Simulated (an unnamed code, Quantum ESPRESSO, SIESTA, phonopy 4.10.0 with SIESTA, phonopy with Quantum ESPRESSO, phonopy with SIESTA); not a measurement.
# CaBe (Pm-3m): bases and programs for finite displacements, part 2 of 2

Aim: the phonons of CaBe (Pm-3m) from the forces of several programs and bases.

Quantum ESPRESSO 7.5; DFT PBEsol, plane waves, GBRV ultrasoft pseudopotentials (first level; the others are named where they enter).

So far, highest frequency (cm⁻¹): step 5 (force constants by phonopy, Quantum ESPRESSO PBEsol (own cell)) 353; step 8 (from forces to phonons, SIESTA PBEsol TZP (own cell)) 361.

The structure was built from a prototype and need not be the compound's stable phase.

### Step 9. The two compared: Quantum ESPRESSO PBEsol GBRV ultrasoft 45 (own cell) and SIESTA PBEsol TZP (own cell)

Modes are matched by rank at each shared wavevector, so modes of unlike symmetry can be paired where their order differs.

The SIESTA run has an energy shift of 0.005 Ry.

Numbers from this step:

```yaml
root_mean_square_difference: 30.91 cm⁻¹
largest_difference: 61.4 cm⁻¹
root_mean_square_difference_on_the_path: 27.6 cm⁻¹
largest_difference_on_the_path: 116 cm⁻¹
```

The 12 of 21 modes that differ most. Frequencies side by side:

```
q (reciprocal lattice)  mode  Quantum ESPRESSO PBEsol GBRV ultrasoft 45 (own cell) (cm⁻¹)  SIESTA PBEsol TZP (own cell) (cm⁻¹)
                 0 0 0     4                                                        342.5                                352.7
                 0 0 0     5                                                        342.5                                352.7
                 0 0 0     6                                                        342.5                                352.7
              -0.5 0 0     3                                                        155.8                                140.8
              -0.5 0 0     4                                                        192.4                                219.1
           -0.5 -0.5 0     3                                                        125.9                                94.85
           -0.5 -0.5 0     4                                                          245                                300.1
           -0.5 -0.5 0     5                                                          245                                300.1
        -0.5 -0.5 -0.5     1                                                        143.8                                205.2
        -0.5 -0.5 -0.5     2                                                        143.8                                205.2
        -0.5 -0.5 -0.5     3                                                        143.8                                205.2
        -0.5 -0.5 -0.5     4                                                        217.6                                226.2
```

Lines: Quantum ESPRESSO PBEsol GBRV ultrasoft 45 (own cell). The phonon branches at the labelled points (cm⁻¹):

| point | branch 1 | branch 2 | branch 3 | branch 4 | branch 5 | branch 6 |
| --- | --- | --- | --- | --- | --- | --- |
| Γ | 0 | 0 | 0 | 342 | 342 | 342 |
| halfway | 95 | 100 | 100 | 283 | 337 | 337 |
| X | 145 | 145 | 156 | 192 | 330 | 330 |
| halfway | 67 | 136 | 163 | 217 | 274 | 342 |
| M | -49 | -49 | 126 | 245 | 245 | 353 |
| halfway | 71 | 120 | 167 | 252 | 294 | 339 |
| Γ | 0 | 0 | 0 | 342 | 342 | 342 |
| halfway | 126 | 126 | 172 | 256 | 282 | 282 |
| R | 144 | 144 | 144 | 218 | 218 | 218 |
| halfway | 65 | 172 | 176 | 217 | 261 | 282 |
| X | 145 | 145 | 156 | 192 | 330 | 330 |
| R | 144 | 144 | 144 | 218 | 218 | 218 |
| halfway | 86 | 86 | 178 | 235 | 235 | 269 |
| M | -49 | -49 | 126 | 245 | 245 | 353 |

The same for SIESTA PBEsol TZP (own cell):

```csv
point,branch 1,branch 2,branch 3,branch 4,branch 5,branch 6
Γ,0,0,0,353,353,353
X,138,138,141,219,334,334
M,-54,-54,95,300,300,361
Γ,0,0,0,353,353,353
R,205,205,205,226,226,226
X,138,138,141,219,334,334
R,205,205,205,226,226,226
M,-54,-54,95,300,300,361
```

Differences on the mesh leave out the acoustic modes at Γ and count each listed wavevector once.

The largest difference on the solved modes is 61.4 cm⁻¹, 17 % of the first level's highest frequency, between 144 and 205 cm⁻¹ as paired by rank; along the path, away from Γ and branch by branch, the interpolated bands part by up to 116 cm⁻¹.

### Step 10. Relaxing the cell, SIESTA PBEsol DZP

A level has its own equilibrium cell, which is sought here; levels that aren't relaxed below take the first one's cell. Strictly confined atomic orbitals (DZP) keep the basis small; forces then carry an error of the basis and a ripple from the real-space grid.

This step: DFT PBEsol, numerical atomic orbitals (DZP), PseudoDojo norm-conserving pseudopotentials converted to PSML (SIESTA 5.4.2).

Input file relax.py:

```python
import os
import numpy as np
from ase.io import read, write
from ase.units import Rydberg
from ase.calculators.siesta import Siesta
from ase.calculators.siesta.parameters import Species
from ase.constraints import FixSymmetry
from ase.optimize import BFGS
from ase.filters import FrechetCellFilter

def calculator(label):
    return Siesta(label='siesta', directory=label, command='mpirun -n 4 siesta < PREFIX.fdf > PREFIX.out', xc='PBEsol', basis_set='DZP',
                  energy_shift=0.01 * Rydberg, mesh_cutoff=800 * Rydberg, spin='non-polarized', pseudo_path=os.path.abspath('pseudo'), symlink_pseudos=True,
                  species=[Species(symbol=e, basis_set='DZP', pseudopotential=e + '.psml') for e in ['Be', 'Ca']],
                  fdf_arguments={'kgrid.MonkhorstPack': ['12 0 0 0.0', '0 12 0 0.0', '0 0 12 0.0'], 'SCF.DM.Tolerance': 1e-6, 'MaxSCFIterations': 200, 'SCF.MustConverge': True,
                                 'ElectronicTemperature': '0.1 eV', 'SCF.Mixer.Weight': 0.2, 'SCF.Mixer.History': 8, 'Diag.ParallelOverK': True, 'PAO.Polarization.NonPerturbative': True,
                                 'Grid.CellSampling': ['0.5 0.5 0.0', '0.5 0.0 0.5', '0.0 0.5 0.5']})

atoms = read('POSCAR')
atoms.set_constraint(FixSymmetry(atoms, symprec=1e-3))
atoms.calc = calculator('relax')
opt = BFGS(FrechetCellFilter(atoms), trajectory='relax.traj')
if not opt.run(fmax=0.002, steps=80):
    raise RuntimeError('relaxation not converged')
print('cell', atoms.cell.cellpar().round(4), 'volume per atom', round(atoms.get_volume() / len(atoms), 4))
```

Input file POSCAR:

```
Be Ca
 1.0000000000000000
     3.4841054000000007    0.0000000000000000    0.0000000000000000
     0.0000000000000000    3.4841054000000007    0.0000000000000000
     0.0000000000000000    0.0000000000000000    3.4841054000000007
 Be  Ca 
   1   1
Direct
  0.0000000000000000  0.0000000000000000  0.0000000000000000
  0.5000000000000000  0.5000000000000000  0.5000000000000000
```

The run is started by

```
$ python relax.py
```

The steps of the relaxation:

```
step  energy less that of the first step (eV)  volume (Å³)
   1                                   0.0000        42.29
   2                                  -0.0769        43.59
   3                                  -0.2307        49.71
   4                                  -0.2314        50.14
   5                                  -0.2314        50.22
```

```csv
"conventional cell, symmetrised",before,after,change
a (Å),3.484,3.689,+5.9 %
b (Å),3.484,3.689,+5.9 %
c (Å),3.484,3.689,+5.9 %
volume (Å³/atom),21.15,25.11,+18.7 %
```

The relaxed structure:

```
Be Ca
1.0
     3.68948    0.00000    0.00000
     0.00000    3.68948    0.00000
     0.00000    0.00000    3.68948
Be Ca
1 1
Direct
  0.00000 0.00000 0.00000
  0.50000 0.50000 0.50000
```

Worked out from the results:

```
volume per atom : 25.11 Å³
```

Its volume is 18.7 % above that of the first level, more than one functional should allow: the basis or the potentials of one of the two are at fault.

### Step 11. Forces on displaced supercells, SIESTA PBEsol DZP (own cell)

Input file forces.py:

```python
import os
import numpy as np
from ase.io import read, write
from ase.units import Rydberg
from ase.calculators.siesta import Siesta
from ase.calculators.siesta.parameters import Species
from glob import glob

def calculator(label):
    return Siesta(label='siesta', directory=label, command='mpirun -n 4 siesta < PREFIX.fdf > PREFIX.out', xc='PBEsol', basis_set='DZP',
                  energy_shift=0.01 * Rydberg, mesh_cutoff=800 * Rydberg, spin='non-polarized', pseudo_path=os.path.abspath('pseudo'), symlink_pseudos=True,
                  species=[Species(symbol=e, basis_set='DZP', pseudopotential=e + '.psml') for e in ['Be', 'Ca']],
                  fdf_arguments={'kgrid.MonkhorstPack': ['5 0 0 0.0', '0 5 0 0.0', '0 0 5 0.0'], 'SCF.DM.Tolerance': 1e-6, 'MaxSCFIterations': 200, 'SCF.MustConverge': True,
                                 'ElectronicTemperature': '0.1 eV', 'SCF.Mixer.Weight': 0.2, 'SCF.Mixer.History': 8, 'Diag.ParallelOverK': True, 'PAO.Polarization.NonPerturbative': True,
                                 'Grid.CellSampling': ['0.5 0.5 0.0', '0.5 0.0 0.5', '0.0 0.5 0.5']})

forces = []
for name in sorted(glob('POSCAR-*')):
    atoms = read(name, format='vasp')
    atoms.calc = calculator(name.replace('POSCAR', 'disp'))
    forces.append(atoms.get_forces())
    print(name, 'energy', round(atoms.get_potential_energy(), 6), 'eV  largest force', round(float(abs(forces[-1]).max()), 5), 'eV/A', flush=True)
np.save('forces.npy', np.array(forces))
```

Input file POSCAR:

```
Be Ca
 1.0000000000000000
     3.6894821000000002    0.0000000000000000    0.0000000000000000
     0.0000000000000000    3.6894821000000002    0.0000000000000000
     0.0000000000000000    0.0000000000000000    3.6894821000000002
 Be  Ca 
   1   1
Direct
  0.0000000000000000  0.0000000000000000  0.0000000000000000
  0.5000000000000000  0.5000000000000000  0.5000000000000000
```

Input file displace.py:

```python
import phonopy
from phonopy.interface.calculator import read_crystal_structure, write_supercells_with_displacements

cell, info = read_crystal_structure('POSCAR', interface_mode='vasp')
ph = phonopy.Phonopy(cell, supercell_matrix=[2, 2, 2], primitive_matrix='P')
ph.generate_displacements(distance=0.03)
write_supercells_with_displacements('vasp', ph.supercell, ph.supercells_with_displacements)
ph.save('phonopy_disp.yaml')
print(len(ph.supercells_with_displacements), 'displaced supercells of', len(ph.supercell), 'atoms')
```

The run is started by

```
$ python displace.py
$ python forces.py
```

Worked out from the results:

| Item | Value |
| --- | --- |
| net force left over, by displaced cell | 2.00e-5, 2.00e-5 eV/Å |

The largest force components lie between 0.075 and 0.14 eV/Å.

### Step 12. From forces to phonons, SIESTA PBEsol DZP (own cell)

Input file phonons.py:

```python
import numpy as np
import phonopy

ph = phonopy.load('phonopy_disp.yaml', produce_fc=False, is_nac=False)
f = np.load('forces.npy')
ph.forces = f - f.mean(axis=1, keepdims=True)
ph.produce_force_constants()
ph.symmetrize_force_constants()
ph.run_mesh([2, 2, 2], is_gamma_center=True)
for q, w, x in zip(ph.mesh.qpoints, ph.mesh.weights, ph.mesh.frequencies):
    print('q', np.round(q, 4), 'weight', w, 'THz', np.round(x, 3))
ph.run_mesh([15, 15, 15], is_gamma_center=True)
ph.run_thermal_properties(temperatures=[100, 300], cutoff_frequency=0.05)
for t, F, S, C in zip(*ph.thermal_properties.thermal_properties):
    print(f'T {t:.0f} K  F {F:.3f} kJ/mol  S {S:.3f} J/K/mol  Cv {C:.3f} J/K/mol')
```

The run is started by

```
$ python phonons.py
```

Worked out from the results:

```yaml
share_of_modes_beyond_3i_cm_minus1_on_the_dense_interpolated_mesh: 0
mean_frequency: 214.4 cm⁻¹
debye_temperature_second_moment: 433 K
logarithmic_mean_frequency: 191.6 cm⁻¹
lowest_frequency_on_the_path: 0 cm⁻¹
highest_optical_zone_centre_mode_no_lo_to_term: 337.3 cm⁻¹
lowest_optical_zone_centre_mode: 337.3 cm⁻¹
lowest_mode_on_the_q_mesh_acoustic_ones_at_the_zone_centre_apart: 81.91 cm⁻¹
zero_point_energy_per_atom: 39.88 meV
heat_capacity_at_300_k: 22.57 J/(mol atoms K)
vibrational_entropy_at_300_k: 28.30 J/(mol atoms K)
```

No LO-TO term; unit eigenvectors of the mass-weighted matrix. Modes at Γ, with each element's share of the kinetic energy:

| mode | frequency (cm⁻¹) | symmetry | Be % | Ca % |
| --- | --- | --- | --- | --- |
| 1 | 0.0 | T1u | 18 | 82 |
| 2 | 0.0 | T1u | 18 | 82 |
| 3 | 0.0 | T1u | 18 | 82 |
| 4 | 337.3 | T1u | 82 | 18 |
| 5 | 337.3 | T1u | 82 | 18 |
| 6 | 337.3 | T1u | 82 | 18 |

Frequencies (cm⁻¹) at each irreducible wavevector; negative means imaginary. Frequencies by wavevector:

```csv
q (fractions),star,mode 1,mode 2,mode 3,mode 4,mode 5,mode 6
0 0 0,1,0,0,0,337.3,337.3,337.3
-0.5 0 0,3,135,135,180.7,217.3,326.1,326.1
-0.5 -0.5 0,3,81.91,81.91,86.11,300.4,300.4,352.9
-0.5 -0.5 -0.5,1,215.6,215.6,215.6,231.6,231.6,231.6
```

The highest mode goes from 352.6 cm⁻¹ in the first level to 352.9 cm⁻¹, in a cell 18.7 % larger. The imaginary modes of the first level are gone.

### Step 13. Side by side: Quantum ESPRESSO PBEsol GBRV ultrasoft 45 (own cell) and SIESTA PBEsol DZP (own cell)

Modes are paired by rank here, not by symmetry.

The SIESTA run has an energy shift of 0.01 Ry.

Numbers from this step:

* root-mean-square difference: 53.17 cm⁻¹
* largest difference: 130.5 cm⁻¹
* root-mean-square difference on the path: 36.6 cm⁻¹
* largest difference on the path: 130.5 cm⁻¹

The 12 of 21 modes that differ most. Frequencies side by side:

| q (reciprocal lattice) | mode | Quantum ESPRESSO PBEsol GBRV ultrasoft 45 (own cell) (cm⁻¹) | SIESTA PBEsol DZP (own cell) (cm⁻¹) |
| --- | --- | --- | --- |
| -0.5 0 0 | 3 | 155.8 | 180.7 |
| -0.5 0 0 | 4 | 192.4 | 217.3 |
| -0.5 -0.5 0 | 1 | -48.55 | 81.91 |
| -0.5 -0.5 0 | 2 | -48.55 | 81.91 |
| -0.5 -0.5 0 | 3 | 125.9 | 86.11 |
| -0.5 -0.5 0 | 4 | 245 | 300.4 |
| -0.5 -0.5 0 | 5 | 245 | 300.4 |
| -0.5 -0.5 -0.5 | 1 | 143.8 | 215.6 |
| -0.5 -0.5 -0.5 | 2 | 143.8 | 215.6 |
| -0.5 -0.5 -0.5 | 3 | 143.8 | 215.6 |
| -0.5 -0.5 -0.5 | 4 | 217.6 | 231.6 |
| -0.5 -0.5 -0.5 | 5 | 217.6 | 231.6 |

Lines: Quantum ESPRESSO PBEsol GBRV ultrasoft 45 (own cell). Phonon branches along the path, in cm⁻¹:

```csv
point,branch 1,branch 2,branch 3,branch 4,branch 5,branch 6
Γ,0,0,0,342,342,342
halfway,95,100,100,283,337,337
X,145,145,156,192,330,330
halfway,67,136,163,217,274,342
M,-49,-49,126,245,245,353
halfway,71,120,167,252,294,339
Γ,0,0,0,342,342,342
halfway,126,126,172,256,282,282
R,144,144,144,218,218,218
halfway,65,172,176,217,261,282
X,145,145,156,192,330,330
R,144,144,144,218,218,218
halfway,86,86,178,235,235,269
M,-49,-49,126,245,245,353
```

The same for SIESTA PBEsol DZP (own cell):

| point | branch 1 | branch 2 | branch 3 | branch 4 | branch 5 | branch 6 |
| --- | --- | --- | --- | --- | --- | --- |
| Γ | 0 | 0 | 0 | 337 | 337 | 337 |
| X | 135 | 135 | 181 | 217 | 326 | 326 |
| M | 82 | 82 | 86 | 300 | 300 | 353 |
| Γ | 0 | 0 | 0 | 337 | 337 | 337 |
| R | 216 | 216 | 216 | 232 | 232 | 232 |
| X | 135 | 135 | 181 | 217 | 326 | 326 |
| R | 216 | 216 | 216 | 232 | 232 | 232 |
| M | 82 | 82 | 86 | 300 | 300 | 353 |

Differences on the mesh leave out the acoustic modes at Γ and count each listed wavevector once.

The largest difference on the solved modes is 130.5 cm⁻¹, 37 % of the first level's highest frequency, between 49i and 82 cm⁻¹ as paired by rank.

### Step 14. The ladder

Results are set side by side.

No LO-TO term in any row. Ladder, by row:

| level | volume (Å³/atom) | highest (cm⁻¹) | mean of the real modes (cm⁻¹) | deepest imaginary point, path included (cm⁻¹; 0: none) | zero-point energy (eV/cell) | supercell |
| --- | --- | --- | --- | --- | --- | --- |
| Quantum ESPRESSO PBEsol GBRV ultrasoft 45 (own cell) | 21.15 | 352.6 | 200.4 | -48.6 | – | 2x2x2 |
| SIESTA PBEsol TZP (own cell) | 24.8 | 361.1 | 213.9 | -54 | – | 2x2x2 |
| SIESTA PBEsol DZP (own cell) | 25.11 | 352.9 | 214.4 | 0 | 0.07975 | 2x2x2 |

The highest mode spans 352.6 to 361.1 cm⁻¹ over the rows.

### Step 15. Results

```yaml
space_group_after_relaxation: Pm-3m
highest_optical_zone_centre_mode_no_lo_to_term_first_level: 342.5 cm⁻¹
lowest_mode_on_the_q_mesh_acoustic_ones_at_the_zone_centre_apart_first_level: -48.5 cm⁻¹
highest_frequency_quantum_espresso_pbesol_gbrv_ultrasoft_45_own_cell: 352.6 cm⁻¹
highest_frequency_siesta_pbesol_tzp_own_cell: 361.1 cm⁻¹
highest_frequency_siesta_pbesol_dzp_own_cell: 352.9 cm⁻¹
```

**Reading.** Each in its own relaxed cell, SIESTA PBEsol TZP misses Quantum ESPRESSO PBEsol GBRV ultrasoft 45 by 8.8 %, and SIESTA PBEsol DZP, the farthest, misses it by 15 % of its highest frequency (root mean square). With Quantum ESPRESSO PBEsol, CaBe is unstable, with a mode at 49i cm⁻¹, and its spectrum reaches 353 cm⁻¹. SIESTA PBEsol TZP (own cell) and SIESTA PBEsol DZP (own cell) stand 12 % apart by the same measure. Imaginary modes count as negative numbers here; near zero a small change of the force constants moves a frequency far, so these shares overstate differences in soft modes and another measure could rank the levels otherwise. Where modes are paired by rank, a crossing of modes can hide larger changes than these shares show. These are harmonic frequencies at zero temperature: anharmonic shifts and linewidths and thermal expansion are left out. In a metal the frequencies hang on the k mesh and the smearing, most of all near Kohn anomalies. The unnamed code's run uses PAW files made for PBE under another functional. The q mesh stands for a supercell only 7.0 Å across, so branches between the solved wavevectors are rough. The structure is a hypothetical one, built on a prototype. The electrons are smeared by 0.1 eV in the forces, which acts like an electron temperature; in a metal or semimetal, modes can move by several per cent with it and with the k mesh.

[Host names and launcher messages were left out of these logs when they were recorded.]

[Logs are printed without paths, hosts, clocks, repeated set-up lines and the standing remarks that a program may print on its own settings, such as how far it seeks lower states.]

[Hosts, paths, dates, database ids (printed as entryN), source tags and the programs' standing remarks are cut or masked in the printed files.]
